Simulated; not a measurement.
# Antifluorite-type Li2O, size series (96 atoms): geometry optimisation, part 2 of 2

Wanted: the relaxed structure of antifluorite-type Li2O, size series (96 atoms) and its electronic structure.

Kohn-Sham DFT, RPBE, PAW (set soft_2), plane waves.

The cell: 32 O and 64 Li. Only the Γ point is sampled, in a cell whose shortest periodic width is 9 Å.

So far. Step 3 (Relaxation): The relaxation changed the energy by -9.94 meV/atom, and atoms moved by 0.05 Å r.m.s., 0.12 Å at most.

### Step 5. Single point at the relaxed geometry

One more single point at the end of the walk gives the fuller output and checks the residual forces.

Input file input.yaml:

```yaml
crystal:
  lattice:
    - [9.22, 0.0, 0.0]
    - [0.0, 9.22, 0.0]
    - [0.0, 0.0, 9.22]
  atoms:
    - { symbol: O, position: [0.99995, 0.99973, 4.0e-05] }
    - { symbol: Li, position: [0.12488, 0.12472, 0.12497] }
    - { symbol: Li, position: [0.37503, 0.37445, 0.37485] }
    - { symbol: O, position: [0.99991, 0.24963, 0.24997] }
    [... 86 atom lines left out ...]
    - { symbol: O, position: [0.74998, 0.4997, 0.74993] }
    - { symbol: Li, position: [0.87495, 0.62471, 0.87488] }
    - { symbol: Li, position: [0.62492, 0.87449, 0.625] }
    - { symbol: O, position: [0.75, 0.74966, 0.49994] }
    - { symbol: Li, position: [0.8749, 0.8748, 0.62484] }
    - { symbol: Li, position: [0.62496, 0.62496, 0.87498] }
kpoints:
  mp_grid: { grid: [1, 1, 1] }
hamiltonian:
  xc: rpbe
scf:
  occupations: { method: fixed }
output:
  forces: true
  stress: true
  populations: true
  dos:
    method: { smearing: { sigma: 0.15 } }
    de: 0.1
    projected: { site_lists: { Li: [Li], O: [O] } }
  eigenvalues: true
  write_density: true
  write_potential: true
  volumetric_format: npy
  elf: true
```

Launch:

```bash
$ dft run input.yaml --threads 4 --pin off --max-ram 8192MiB --backend cpu --events-out ev --progress --plain --runs-dir out
```

Numbers of over 12 decimals in the logs are rounded to 6 here.

Log:

```text
[...]
Crystal: 96 atoms, lattice volume = 783.777 Å³
Basis set: ecut = 420 eV, 15419 PW (Γ), exchange–correlation on 128×128×128 points (8 copies of the dense FFT grid, shifted against one another)
Bands: 288, of which v1, the nominal top of the filled ones, is band 192 counted from 1 (191 counted from 0)
Symmetry: 1 space group operations
[...]
k-points: 1
[...]
SCF iter   1: F=—  HF=-31454.123151 eV  |F-HF|=—  |Δ(HF+E_count)|=         —  Δρ=4.55e-3  dr2=1.74e-1  ethr=1.77e-3  ⟨swp⟩=4.0  Hψ=985  notcnv=0  defer=70
[...]
SCF iter   8: F=-31454.044316 eV  HF=-31454.044316 eV  |F-HF|=1.53e-8  |Δ(HF+E_count)|=   1.31e-7  Δρ=1.49e-6  dr2=1.31e-8  ethr=2.60e-11  ⟨swp⟩=25.0  Hψ=2663  notcnv=0
SCF 1 converged in 8 iterations: F = -31454.044316 eV  dr2 = 1.31e-8
[...]
SCF converged after 8 iterations
Free energy (F): -31454.044316 eV
[...]
Internal energy: -31454.044316 eV  (E = F + TS)
E sigma→0 (E₀):  -31454.044316 eV
Fermi energy:    3.159320 eV
[...]
--- Forces (eV/Å), atoms counted from 1 ---
  atom   1  O      0.00025788    -0.00322494    -0.00262669
  atom   2  Li     0.00202889    -0.00128493    -0.00088959
  atom   3  Li    -0.00373104     0.00091272     0.00220097
  atom   4  O     -0.00034805     0.00255786    -0.00018065
  atom   5  Li     0.00212975     0.00145203    -0.00253273
  atom   6  Li     0.00127946    -0.00051873     0.00124936
  atom   7  O     -0.00056766    -0.00079489     0.00001676
  atom   8  Li     0.00735383     0.00739794    -0.00386121
  atom   9  Li     0.00381631     0.00096572     0.00181422
  atom  10  O     -0.00221126    -0.00044465     0.00000657
  atom  11  Li    -0.00067267    -0.00207513     0.00189211
  atom  12  Li     0.00192230    -0.00176623     0.00478585
  atom  13  O     -0.00183354    -0.00080229    -0.00237660
  atom  14  Li    -0.00404063    -0.00057838    -0.00004435
[...]
atom  95  Li     0.00105356    -0.00097993     0.00253153
  atom  96  Li     0.00038538    -0.00342012     0.00133675
  max |Σ_I F_I| component: 2.19e-6 eV/Å
--- Stress (GPa, compression-positive) ---
        4.599834      -0.000265      -0.000138
       -0.000265       4.599872       0.000238
       -0.000138       0.000238       4.599832
  P = ⅓ Tr σ = 4.5998 GPa (45.998 kbar)
--- Band table (eV) ---
[...]
--- Löwdin populations: 96 sites ---
  site symbol       q [e]
     0      O      7.2993
     1     Li      2.2686
     2     Li      2.2686
[...]
95     Li      2.2686
  spilling = 0.013620 (of n_electrons = 384.000000)
```

Run time: 3.7 s. Hardware: 4 threads of AMD EPYC 9R45, shared host; peak memory 1 GiB; 11 s of CPU time.

Read from the output:

- free energy: -31454.0443 eV
- free energy per atom: -327.6463 eV/atom
- SCF cycles: 8
- pressure: 4.6 GPa
- r.m.s. force component: 0.00224 eV/Å
- longest force: 0.01112 eV/Å
- Fermi energy: 3.159 eV
- gap (highest filled to lowest empty level): 5.142 eV
- spilling of the projection: 0.01362

Löwdin charges by element (they lack the spilled electrons, 0.054 e an atom on average):

```csv
element,coordination,atoms,mean charge (e),spread,least,most
Li,all,64,0.731,0,0.731,0.731
O,all,32,-1.30,0,-1.30,-1.30
```

States in the cell by windows of 1 eV, zero at the Fermi level; the larger projections on atomic orbitals stand beside the total:

```csv
from (eV),to (eV),total,O p,Li s
-14,-4,0.0,0.0,0.0
-4,-3,0.1,0.1,0.0
-3,-2,30.1,24.0,4.9
-2,-1,84.8,76.5,5.9
-1,0,73.9,71.2,0.7
0,1,3.1,3.1,0.0
1,4,0.0,0.0,0.0
4,5,0.5,0.0,0.0
```

With fixed occupations the program's Fermi level is the highest filled level; weight inside the gap is the broadening of levels at its edges.

Between -26 and -14 eV lie 64 more states.

The stored curve holds about 256 of the 384 electrons; the rest, give or take the few that broadening carries across the Fermi level, lie in deeper levels below its range.

The levels nearest the highest filled one (over half full), pooled over k-points and spins:

```csv
level less the highest filled one (eV),occupation
-0.441,2
-0.440,2
-0.44,2
-3.0e-4,2
-1.0e-4,2
0,2
5.14,0
5.14,0
5.14,0
5.41,0
6.25,0
6.25,0
```

Valence density in the ac plane at fractional y = 0.124, with atoms of Li within 0.2 Å of it. It is the smooth field of the valence electrons, not physical close to the nuclei.

Values in e/Å³, 13 rows by 16 columns, each cell a mean:
```
0.1 0.3 0.5 0.1 0.1 0.3 0.5 0.1 0.1 0.3 0.5 0.1 0.1 0.3 0.5 0.1
0.1 2.4 4.4 0.2 0.1 2.4 4.3 0.2 0.1 2.4 4.4 0.2 0.1 2.4 4.5 0.2
0.1 0.2 0.4 0.1 0.2 0.3 0.4 0.1 0.1 0.2 0.4 0.1 0.2 0.2 0.4 0.1
0.2 0.1 0.2 0.2 0.2 0.1 0.2 0.1 0.2 0.1 0.2 0.2 0.2 0.1 0.2 0.1
0.1 2.1 4.0 0.2 0.1 2.2 3.9 0.2 0.1 2.2 4.0 0.2 0.1 2.1 4.0 0.2
0.1 0.6 1.1 0.1 0.1 0.6 1.1 0.1 0.1 0.6 1.1 0.1 0.1 0.6 1.2 0.1
0.2 0.1 0.1 0.2 0.2 0.1 0.1 0.2 0.2 0.1 0.1 0.2 0.2 0.1 0.1 0.2
0.1 1.5 2.6 0.2 0.1 1.5 2.6 0.2 0.1 1.5 2.7 0.2 0.1 1.4 2.7 0.2
0.1 1.4 2.5 0.2 0.1 1.4 2.4 0.2 0.1 1.4 2.5 0.2 0.1 1.3 2.5 0.1
0.2 0.1 0.1 0.2 0.2 0.1 0.1 0.2 0.2 0.1 0.1 0.2 0.2 0.1 0.1 0.2
0.1 0.7 1.3 0.1 0.1 0.7 1.3 0.1 0.1 0.7 1.3 0.1 0.1 0.7 1.3 0.1
0.1 2.1 3.8 0.2 0.1 2.1 3.8 0.2 0.1 2.1 3.8 0.2 0.1 2.0 3.9 0.2
0.2 0.1 0.1 0.1 0.2 0.1 0.1 0.2 0.2 0.1 0.1 0.1 0.2 0.1 0.1 0.2
```
Columns run along a (9.2 Å), rows up along c (9.2 Å). Atoms in or near the plane, at fractional coordinates: Li at (0.12, 0.12), Li at (0.37, 0.13), Li at (0.37, 0.38), Li at (0.12, 0.37), Li at (0.13, 0.62), Li at (0.38, 0.63), Li at (0.37, 0.88), Li at (0.12, 0.88), Li at (0.62, 0.13), Li at (0.87, 0.13), Li at (0.87, 0.38), Li at (0.62, 0.38), Li at (0.63, 0.62), Li at (0.88, 0.63) and more.

ELF in the ac plane at fractional y = 0.124, with atoms of Li within 0.2 Å of it. It is the smooth field of the valence electrons, not physical close to the nuclei.

Ten even steps from '_' (0.33 × 1e-1) to '@' (9.65 × 1e-1), each cell a mean:
```
==--______::====..____..====--______::====..____..==
::__..==..__....__----__....__..==..__....__----__..
____**@@##______::@@@@::______##@@##______::@@@@--__
____==%%++______..####..______==%%==______..####..__
--..______..--::________::--..______..----________::
++--..____--++==::____::==++--..__..--++++::____::==
==::______::====..____..====--______::====..____..==
::__..==::__::..__----__....__..==..__....__----__..
____**@@##______::@@@@::______**@@##______::@@@@--__
____==%%++______..####..______==%%==______..####..__
--..______..--::________::--..______..--::________::
++--..____--++==::____::==++==..____--++==::____::==
==--______::====..____..====--______::====..____..==
::__..==..__....__----__..::__..==..__....__----__..
____**@@##______::@@@@::______**@@##______::@@@@--__
____==%%++______..####..______==%%==______..####..__
--..______..--::________::--..______..--::________::
++--..____--++==::____::==++--..__..--++++::____::==
==::______--====..____..====--______::====..____..==
::__..==..__::..__----__....__..==..__::..__----__..
____**@@##______::@@@@::______##@@##______::@@@@--__
____==%%++______..##%%..______==%%==______..####..__
--..______..--::________::--..______..--::________::
++==..____--++==::____::==++==..__..--++++::____::++
```
Columns run along a (9.2 Å), rows up along c (9.2 Å). Atoms in or near the plane, at fractional coordinates: Li at (0.12, 0.12), Li at (0.37, 0.13), Li at (0.37, 0.38), Li at (0.12, 0.37), Li at (0.13, 0.62), Li at (0.38, 0.63), Li at (0.37, 0.88), Li at (0.12, 0.88), Li at (0.62, 0.13), Li at (0.87, 0.13), Li at (0.87, 0.38), Li at (0.62, 0.38), Li at (0.63, 0.62), Li at (0.88, 0.63) and more.

Mean Löwdin charges: Li +0.73, O -1.30 e (they miss 1.4 % of the electrons, so they add up to more than the cell's charge).

The surroundings of Li30, picked at random, nearest first, numbered as they follow in the input and with coordinates relative to it.

```csv
atom,x,y,z,distance (Å),bonds,Löwdin charge (e)
Li30,0.00,0.00,0.00,0.00,4,0.73
O34,-1.15,1.15,-1.15,1.99,8,-1.30
O76,1.15,1.15,1.15,1.99,8,-1.30
O73,1.15,-1.15,-1.15,2.00,8,-1.30
O31,-1.15,-1.16,1.15,2.00,8,-1.30
Li26,-2.30,0.00,0.00,2.30,4,0.73
Li44,0.00,0.00,-2.30,2.30,4,0.73
Li35,0.00,2.30,0.00,2.30,4,0.73
Li32,0.00,0.00,2.31,2.31,4,0.73
Li74,2.31,0.00,0.00,2.31,4,0.73
Li11,0.00,-2.31,0.00,2.31,4,0.73
```

The column of bonds counts only the pairs Li-O within 2.38 Å; other neighbours, such as metal atoms beside each other in a compound, aren't counted, and periodic images can show an atom twice.

### Step 6. A run with a doubtful setting

The input is spoilt on purpose; the run shows how that looks.

This step: Kohn-Sham DFT, RPBE, PAW (set soft_2), localised support functions (medium).

Input file input.yaml:

```yaml
crystal:
  lattice:
    - [9.22, 0.0, 0.0]
    - [0.0, 9.22, 0.0]
    - [0.0, 0.0, 9.22]
  atoms:
    [... the 96 atom lines of step 2 ...]
kpoints:
  mp_grid: { grid: [1, 1, 1] }
hamiltonian:
  xc: rpbe
scf:
  occupations: { method: fixed }
  eigensolver: { kind: { support_functions: { accuracy: medium, spacing: 0.6 } } }
  max_iter: 50
output:
  forces: true
```

Log:

```text
Warning: scf.eigensolver.kind.support_functions: disabling space-group detection — the functions' gradient is summed over unrotated k-points, so no spatial operation reduces the k-mesh or symmetrises the density; time reversal is kept, so that k and −k are solved as one point where they differ and the mesh holds both, and exact exchange and, on two spinor components, a DFT+U term hold to it where the run has them: [...]
Warning: basis.ecutwfc = 464 eV, auto-derived: no grid that the accuracy of the support functions lays serves the files at the lower one that their records recommend; a deck with other species or settings can derive another value
settings of this run that can trade accuracy for cost: scf.eigensolver.kind.support_functions [...]
[...]
Crystal: 96 atoms, lattice volume = 783.777 Å³
Basis set: ecut = 464 eV, 17845 PW (Γ), exchange–correlation on 144×144×144 points (8 copies of the dense FFT grid, shifted against one another)
Bands: 231, of which v1, the nominal top of the filled ones, is band 192 counted from 1 (191 counted from 0)
Symmetry: 1 space group operations
k-points: 1
[...]
SCF iter   1: F=—  HF=-30791.688556 eV  |F-HF|=—  |Δ(HF+E_count)|=         —  Δρ=2.30e-1  dr2=2.07e2  ethr=1.00e-1
[...]
SCF iter  11: F=-30805.510099 eV  HF=-30805.510099 eV  |F-HF|=7.01e-8  |Δ(HF+E_count)|=   7.86e-4  Δρ=6.19e-6  dr2=3.87e-7  ethr=7.34e-10
SCF 1 converged in 11 iterations: F = -30805.515583 eV  dr2 = 3.87e-7
[...]
SCF converged after 11 iterations
Stability not checked: this state was not tested for a lower state beside it, because the mixer in use, unlike msr1, does not test its closes by its own steps (another_mixer; see scf.mixing.algorithm and scf.lower_state_search)
Free energy (F): -30805.515583 eV
[...]
Internal energy: -30805.515583 eV  (E = F + TS)
E sigma→0 (E₀):  -30805.515583 eV
Fermi energy:    4.931481 eV
[...]
--- Forces (eV/Å), atoms counted from 1 ---
  atom   1  O     -6.63725506     7.19540311     6.21053054
  atom   2  Li    -2.08151685    -2.15544455    -1.99903335
  atom   3  Li     1.59721696     1.83644705     1.93208593
  atom   4  O      2.28340528     8.69156793     1.05775950
  atom   5  Li    -1.99775115     1.79550124     1.94237604
  atom   6  Li     1.94629254    -1.04603302    -1.94170404
  atom   7  O     -5.01838845     2.02185714     7.12378278
  atom   8  Li     1.30259086    -0.31667672     1.93195558
  atom   9  Li    -1.39282108     1.76955297    -0.97517381
  atom  10  O     -7.01410816     1.65810027    -0.78549197
  atom  11  Li     1.87400027     2.03733830    -1.97394308
  atom  12  Li    -2.25190046    -2.31568422     1.81949997
  atom  13  O     14.15612719     2.72888439     7.17831056
  atom  14  Li    -2.13414648    -2.17398526    -2.29798473
[...]
atom  95  Li     1.96284402     2.11244428    -1.95922897
  atom  96  Li    -2.26733564    -2.29130414     2.26995137
  max |Σ_I F_I| component: 6.10e1 eV/Å
--- Band table (eV) ---
[...]
guard bands above this table: 31 of the run's 231 bands (output.publish_guard_bands: true publishes all)
[...]
```

It took 25 s on 4 threads; peak memory 1.8 GiB; 91 s of CPU time.

The program notes that the band table was not solved further than the SCF left it, the forces don't sum to zero within tolerance, the grid leaves an egg-box force and it switched symmetry off.

The SCF closed, but on a changed input, so its numbers are not taken as the system's.

The fault in the input: a grid far too coarse (support_functions.spacing = 0.6). The fix is to leave the spacing at the level's default.

Against the single point at the start:

```
r.m.s. difference of force components : 3581 meV/Å
longest difference of force vectors   : 16740 meV/Å
force difference over r.m.s. force    : 1415 %
energy difference                     : 6746 meV/atom
gap difference                        : -1.801 eV
```

### Step 7. What came out

- energy change in the relaxation: -9.939 meV/atom
- r.m.s. displacement: 0.05 Å
- largest displacement: 0.121 Å
- free energy per atom: -327.6463 eV/atom
- density: 2.026 g/cm³
- pressure: 4.6 GPa
- r.m.s. force component: 0.00224 eV/Å
- gap (highest filled to lowest empty level): 5.142 eV
- wall time of the 4 DFT runs: 37 s

**Reading.** Relaxation lowers the energy by 9.94 meV/atom and moves atoms by 0.05 Å r.m.s.; the r.m.s. force component goes from 0.25 to 0.0022 eV/Å, the pressure goes from 4.9 to 4.6 GPa, and the gap from 5.02 to 5.14 eV. By the final cutoffs no bond was broken or made. The r.m.s. move is of the size of the random displacements put into the start (0.052 Å r.m.s. in three dimensions). First to last step the energy falls by 0.954 eV; the largest move, 0.12 Å, is that of Li8. The Li-O bonds go from 1.997 Å (spread 0.042) to 1.996 Å (spread 0.001). With the cutoffs above, all Li atoms have 4 and all O atoms have 8 bonded neighbours. Filled and empty levels are parted by 5.14 eV at Γ alone; the mesh holds the band edges only if they fold onto it, so the gap at this level can be narrower or closed, while semilocal functionals tend to narrow gaps against experiment.

**Limits.** The pressure of 4.6 GPa means that a free cell would grow at this level.

[Logs are printed without paths, hosts, clocks, repeated set-up lines and the standing remarks that a program may print on its own settings, such as how far it seeks lower states.]

[Hosts, paths, dates, database ids (printed as entryN), source tags and the programs' standing remarks are cut or masked in the printed files.]
